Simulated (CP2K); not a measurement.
# NEXAFS of ethyl formate from linear-response TDDFT, part 2 of 2

Where do the core excitations of ethyl formate lie (O K edge), and which settings decide that?

CP2K 2026.2; core excitations of ethyl formate by linear-response TDDFT with core-valence separation.

So far. Step 2 (Relaxing the start structure): The optimisation converged. Bond lengths (Å): C1–C2 1.514, C2–O3 1.466, O3–C4 1.351, C4–O5 1.215, C–H 1.098 to 1.106.

## Step 4: GW2X correction, O K edge

Level of this step: core excitations by linear-response TDDFT with core-valence separation, all-electron GAPW, PBEh(45%), GW2X correction of the core level (CP2K).

Changed: GW2X switched on. The orbitals of the earlier run with this functional and basis are copied in, so most of the SCF is skipped.

run.inp

```
&GLOBAL
  PROJECT mol
  RUN_TYPE ENERGY
  PRINT_LEVEL LOW
  PREFERRED_DIAG_LIBRARY SCALAPACK
&END GLOBAL
&FORCE_EVAL
  &DFT
    BASIS_SET_FILE_NAME EMSL_BASIS_SETS
    POTENTIAL_FILE_NAME POTENTIAL
    AUTO_BASIS RI_XAS MEDIUM
    CHARGE 0
    &MGRID
      CUTOFF 300
      REL_CUTOFF 50
      NGRIDS 5
    &END MGRID
    &QS
      METHOD GAPW
    &END QS
    &POISSON
      PERIODIC NONE
      PSOLVER WAVELET
    &END POISSON
    &SCF
      SCF_GUESS RESTART
      EPS_SCF 1.0E-07
      MAX_SCF 60
    &END SCF
    &XC
      &XC_FUNCTIONAL
        &HYB_GGA_XC_PBEH
          _BETA 0.45
        &END HYB_GGA_XC_PBEH
      &END XC_FUNCTIONAL
      &HF
        FRACTION 0.45
        &MEMORY
          MAX_MEMORY 3600
        &END MEMORY
      &END HF
    &END XC
    &XAS_TDP
      &DONOR_STATES
        DEFINE_EXCITED BY_INDEX
        ATOM_LIST 3 5
        STATE_TYPES 1s 1s
        N_SEARCH 5
        LOCALIZE
      &END DONOR_STATES
      TAMM_DANCOFF T
      N_EXCITED 30
      GRID O 150 200
      &KERNEL
        RI_REGION 3
        &XC_FUNCTIONAL
          &HYB_GGA_XC_PBEH
            _BETA 0.45
          &END HYB_GGA_XC_PBEH
        &END XC_FUNCTIONAL
        &EXACT_EXCHANGE
          FRACTION 0.45
        &END EXACT_EXCHANGE
      &END KERNEL
      &GW2X
      &END GW2X
    &END XAS_TDP
    &LOCALIZE
    &END LOCALIZE
  &END DFT
  &SUBSYS
    &CELL
      ABC 13 13 13
      PERIODIC NONE
    &END CELL
    &TOPOLOGY
      &CENTER_COORDINATES
      &END CENTER_COORDINATES
    &END TOPOLOGY
    &COORD
      C    -1.587227    0.252738    0.274342
      C    -0.232093   -0.408387    0.137765
      O     0.713992    0.608262   -0.331800
      C     1.995220    0.202322   -0.465118
      O     2.415201   -0.915602   -0.242695
      H    -2.324428   -0.488871    0.610878
      H    -1.561503    1.068255    1.008512
      H    -1.928279    0.661651   -0.685585
      H    -0.239001   -1.232578   -0.588101
      H     0.139335   -0.803439    1.092852
      H     2.608783    1.055648   -0.811050
    &END COORD
    &KIND C
      BASIS_SET aug-cc-pVDZ
      POTENTIAL ALL
    &END KIND
    &KIND O
      BASIS_SET aug-cc-pVDZ
      POTENTIAL ALL
    &END KIND
    &KIND H
      BASIS_SET aug-cc-pVDZ
      POTENTIAL ALL
    &END KIND
  &END SUBSYS
&END FORCE_EVAL
```

On the command line:

```console
$ OMP_NUM_THREADS=2 cp2k.psmp -i run.inp -o run.out
```

Numbers of over 12 decimals in the logs are rounded to 6 here.

Output:

```text
 [... SCF ...]
 Total energy:                                              -268.129394
 [...]
  # Start of calculations for donor state of type 1s for atom   3 of kind O
    The following localized MO(s) have been associated with the donor state(s)
    based on the overlap with the components of a minimal STO basis:
                                             Spin   MO index     overlap(sum)
                                                1          1          0.99664
    The next best overlap for spin 1 is 0.00000 for MO with index    1
    Mulliken population analysis retricted to the associated MO(s) yields:
                                                  Spin  MO index     charge
                                                     1         1      0.997
    - GW2X correction for donor MO with spin  1 and MO index    1:
                             iteration                convergence (eV)
                                     1                       17.200804
                                     2                        4.641795
                                     3                        0.119757
                                     4                        0.000066
      Final GW2X shift for this donor MO (eV):   4.550975
    Calculations done:
    First singlet XAS excitation energy (eV):                535.134787
    Ionization potentials for XPS (GW2X):                    539.111688
  # Start of calculations for donor state of type 1s for atom   5 of kind O
    The following localized MO(s) have been associated with the donor state(s)
    based on the overlap with the components of a minimal STO basis:
                                             Spin   MO index     overlap(sum)
                                                1          2          0.99670
    The next best overlap for spin 1 is 0.00000 for MO with index    1
    Mulliken population analysis retricted to the associated MO(s) yields:
                                                  Spin  MO index     charge
                                                     1         2      0.997
    - GW2X correction for donor MO with spin  1 and MO index    2:
                             iteration                convergence (eV)
                                     1                       16.488774
                                     2                        4.902683
                                     3                        0.144783
                                     4                        0.000102
      Final GW2X shift for this donor MO (eV):   4.986245
    Calculations done:
    First singlet XAS excitation energy (eV):                532.363594
    Ionization potentials for XPS (GW2X):                    538.018365
  !===========================================================================!
  !     End of TDDFPT driven X-rays absorption spectroscopy calculations      !
  !===========================================================================!
 ENERGY| Total FORCE_EVAL ( QS ) energy [hartree]           -266.848325
```

Wall time 20 s (2 threads of Arm Neoverse V2, shared host); peak memory 1.7 GiB.

The closing ENERGY line (-266.848 Ha) differs from the SCF total energy (-268.129 Ha); it is printed after the GW2X step and isn't used here.

Against PBEh(45%) in aug-cc-pVDZ, the leading lines move by +4.55 eV (O3, to 535.13) and +4.98 eV (O5, to 532.36).

```
atom  GW2X shift (eV)  core ionisation energy (eV)  leading line (eV)  term value (eV)
  O3             4.55                       539.11             535.13             3.98
  O5             4.99                       538.02             532.36             5.66
```

## Step 5: Another functional, O K edge

Changed: functional from PBEh(45%) to PBE.

run.inp

```
&GLOBAL
  PROJECT mol
  RUN_TYPE ENERGY
  PRINT_LEVEL LOW
  PREFERRED_DIAG_LIBRARY SCALAPACK
&END GLOBAL
&FORCE_EVAL
  &DFT
    BASIS_SET_FILE_NAME EMSL_BASIS_SETS
    POTENTIAL_FILE_NAME POTENTIAL
    AUTO_BASIS RI_XAS MEDIUM
    CHARGE 0
    &MGRID
      CUTOFF 300
      REL_CUTOFF 50
      NGRIDS 5
    &END MGRID
    &QS
      METHOD GAPW
    &END QS
    &POISSON
      PERIODIC NONE
      PSOLVER WAVELET
    &END POISSON
    &SCF
      SCF_GUESS ATOMIC
      EPS_SCF 1.0E-07
      MAX_SCF 60
    &END SCF
    &XC
      &XC_FUNCTIONAL
        &PBE
        &END PBE
      &END XC_FUNCTIONAL
    &END XC
    &XAS_TDP
      &DONOR_STATES
        DEFINE_EXCITED BY_INDEX
        ATOM_LIST 3 5
        STATE_TYPES 1s 1s
        N_SEARCH 5
        LOCALIZE
      &END DONOR_STATES
      TAMM_DANCOFF T
      N_EXCITED 30
      GRID O 150 200
      &KERNEL
        RI_REGION 3
        &XC_FUNCTIONAL
          &PBE
          &END PBE
        &END XC_FUNCTIONAL
      &END KERNEL
    &END XAS_TDP
    &LOCALIZE
    &END LOCALIZE
  &END DFT
  &SUBSYS
    &CELL
      ABC 13 13 13
      PERIODIC NONE
    &END CELL
    &TOPOLOGY
      &CENTER_COORDINATES
      &END CENTER_COORDINATES
    &END TOPOLOGY
    &COORD
      C    -1.587227    0.252738    0.274342
      C    -0.232093   -0.408387    0.137765
      O     0.713992    0.608262   -0.331800
      C     1.995220    0.202322   -0.465118
      O     2.415201   -0.915602   -0.242695
      H    -2.324428   -0.488871    0.610878
      H    -1.561503    1.068255    1.008512
      H    -1.928279    0.661651   -0.685585
      H    -0.239001   -1.232578   -0.588101
      H     0.139335   -0.803439    1.092852
      H     2.608783    1.055648   -0.811050
    &END COORD
    &KIND C
      BASIS_SET aug-cc-pVDZ
      POTENTIAL ALL
    &END KIND
    &KIND O
      BASIS_SET aug-cc-pVDZ
      POTENTIAL ALL
    &END KIND
    &KIND H
      BASIS_SET aug-cc-pVDZ
      POTENTIAL ALL
    &END KIND
  &END SUBSYS
&END FORCE_EVAL
```

Output:

```text
 [... SCF ...]
 Total energy:                                              -268.104355
 [...]
  # Start of calculations for donor state of type 1s for atom   3 of kind O
    The following localized MO(s) have been associated with the donor state(s)
    based on the overlap with the components of a minimal STO basis:
                                             Spin   MO index     overlap(sum)
                                                1          1          0.99534
[...]
Mulliken population analysis retricted to the associated MO(s) yields:
                                                  Spin  MO index     charge
                                                     1         2      0.996
    Calculations done:
    First singlet XAS excitation energy (eV):                509.804491
  !===========================================================================!
  !     End of TDDFPT driven X-rays absorption spectroscopy calculations      !
  !===========================================================================!
 ENERGY| Total FORCE_EVAL ( QS ) energy [hartree]           -268.104355
```

It took 40 s on 2 threads; peak memory 1.2 GiB.

Against PBEh(45%) in aug-cc-pVDZ, the leading lines move by -19.38 eV (O3, to 511.20) and -17.58 eV (O5, to 509.80); the strength of O3's goes from 0.0194 to 0.0121. The next line of O3 over the strength cut lies 2.54 eV higher, against 2.03.

## Step 6: Another basis, O K edge

Changed: basis from aug-cc-pVDZ to pc-1.

run.inp

```
&GLOBAL
  PROJECT mol
  RUN_TYPE ENERGY
  PRINT_LEVEL LOW
  PREFERRED_DIAG_LIBRARY SCALAPACK
&END GLOBAL
&FORCE_EVAL
  &DFT
    BASIS_SET_FILE_NAME EMSL_BASIS_SETS
    POTENTIAL_FILE_NAME POTENTIAL
    AUTO_BASIS RI_XAS MEDIUM
    CHARGE 0
    &MGRID
      CUTOFF 300
      REL_CUTOFF 50
      NGRIDS 5
    &END MGRID
    &QS
      METHOD GAPW
    &END QS
    &POISSON
      PERIODIC NONE
      PSOLVER WAVELET
    &END POISSON
    &SCF
      SCF_GUESS ATOMIC
      EPS_SCF 1.0E-07
      MAX_SCF 60
    &END SCF
    &XC
      &XC_FUNCTIONAL
        &HYB_GGA_XC_PBEH
          _BETA 0.45
        &END HYB_GGA_XC_PBEH
      &END XC_FUNCTIONAL
      &HF
        FRACTION 0.45
        &MEMORY
          MAX_MEMORY 3600
        &END MEMORY
      &END HF
    &END XC
    &XAS_TDP
      &DONOR_STATES
        DEFINE_EXCITED BY_INDEX
        ATOM_LIST 3 5
        STATE_TYPES 1s 1s
        N_SEARCH 5
        LOCALIZE
      &END DONOR_STATES
      TAMM_DANCOFF T
      N_EXCITED 30
      GRID O 150 200
      &KERNEL
        RI_REGION 3
        &XC_FUNCTIONAL
          &HYB_GGA_XC_PBEH
            _BETA 0.45
          &END HYB_GGA_XC_PBEH
        &END XC_FUNCTIONAL
        &EXACT_EXCHANGE
          FRACTION 0.45
        &END EXACT_EXCHANGE
      &END KERNEL
    &END XAS_TDP
    &LOCALIZE
    &END LOCALIZE
  &END DFT
  &SUBSYS
    &CELL
      ABC 13 13 13
      PERIODIC NONE
    &END CELL
    &TOPOLOGY
      &CENTER_COORDINATES
      &END CENTER_COORDINATES
    &END TOPOLOGY
    &COORD
      C    -1.587227    0.252738    0.274342
      C    -0.232093   -0.408387    0.137765
      O     0.713992    0.608262   -0.331800
      C     1.995220    0.202322   -0.465118
      O     2.415201   -0.915602   -0.242695
      H    -2.324428   -0.488871    0.610878
      H    -1.561503    1.068255    1.008512
      H    -1.928279    0.661651   -0.685585
      H    -0.239001   -1.232578   -0.588101
      H     0.139335   -0.803439    1.092852
      H     2.608783    1.055648   -0.811050
    &END COORD
    &KIND C
      BASIS_SET pc-1
      POTENTIAL ALL
    &END KIND
    &KIND O
      BASIS_SET pc-1
      POTENTIAL ALL
    &END KIND
    &KIND H
      BASIS_SET pc-1
      POTENTIAL ALL
    &END KIND
  &END SUBSYS
&END FORCE_EVAL
```

Output:

```text
 [... SCF ...]
 Total energy:                                              -268.036371
 [...]
  # Start of calculations for donor state of type 1s for atom   3 of kind O
    The following localized MO(s) have been associated with the donor state(s)
    based on the overlap with the components of a minimal STO basis:
                                             Spin   MO index     overlap(sum)
                                                1          1          0.99873
[...]
Mulliken population analysis retricted to the associated MO(s) yields:
                                                  Spin  MO index     charge
                                                     1         2      0.999
    Calculations done:
    First singlet XAS excitation energy (eV):                526.651156
  !===========================================================================!
  !     End of TDDFPT driven X-rays absorption spectroscopy calculations      !
  !===========================================================================!
 ENERGY| Total FORCE_EVAL ( QS ) energy [hartree]           -268.036371
```

Elapsed: 36 s, on 2 threads; peak memory 1.2 GiB; 56 s of CPU time.

Against PBEh(45%) in aug-cc-pVDZ, the leading lines move by -0.59 eV (O3, to 529.99) and -0.73 eV (O5, to 526.65).

```
              atom  energy (eV)  states  strength, one atom
O3 (bonded to 2 C)       529.99       1              0.0199
                         531.99       1              0.0376
                         533.50       1              0.0046
                         533.96       1              0.0111
  O5 (bonded to C)       526.65       1              0.0432
                         532.54       1              0.0031
                         532.62       1              0.0041
                         533.68       1              0.0047
```

## Step 7: The O K edge level by level

```
           level  exact exchange (%)  O3 (eV)  O5 (eV)
             PBE                   0   511.20   509.80
       PBEh(45%)                  45   530.58   527.38
PBEh(45%) + GW2X                  45   535.13   532.36
```

Leading lines.

## Step 8: Results

* O 1s ionisation energy, PBEh(45%) + GW2X: O3 539.11 and O5 538.02 eV
* O K edge, leading lines, PBEh(45%) + GW2X: O3 535.13 eV and O5 532.36 eV

What this shows: At the O K edge the leading line of O3 moves from 511.2 eV (PBE) to 530.6 eV (PBEh(45%)); with GW2X it lies at 535.1 eV (PBEh(45%)). At PBEh(45%) + GW2X the leading lines run from O5 (bonded to C) to O3 (bonded to 2 C) over 2.77 eV. Lines are vertical, at one geometry, with no vibrational structure. GW2X ionisation energies and lines can be off by 1 to 2 eV either way, and a good line position may hide errors that cancel. These values hold no scalar relativity, about 0.4 eV for O 1s. Rydberg lines, and the discretised continuum above threshold, depend on the basis and the box.

[Banner, clock and machine lines of the logs are left out without a mark of their own.]

[Logs are printed without paths, hosts, clocks, repeated set-up lines and the standing remarks that a program may print on its own settings, such as how far it seeks lower states.]

[Hosts, paths, dates, database ids (printed as entryN), source tags and the programs' standing remarks are cut or masked in the printed files.]
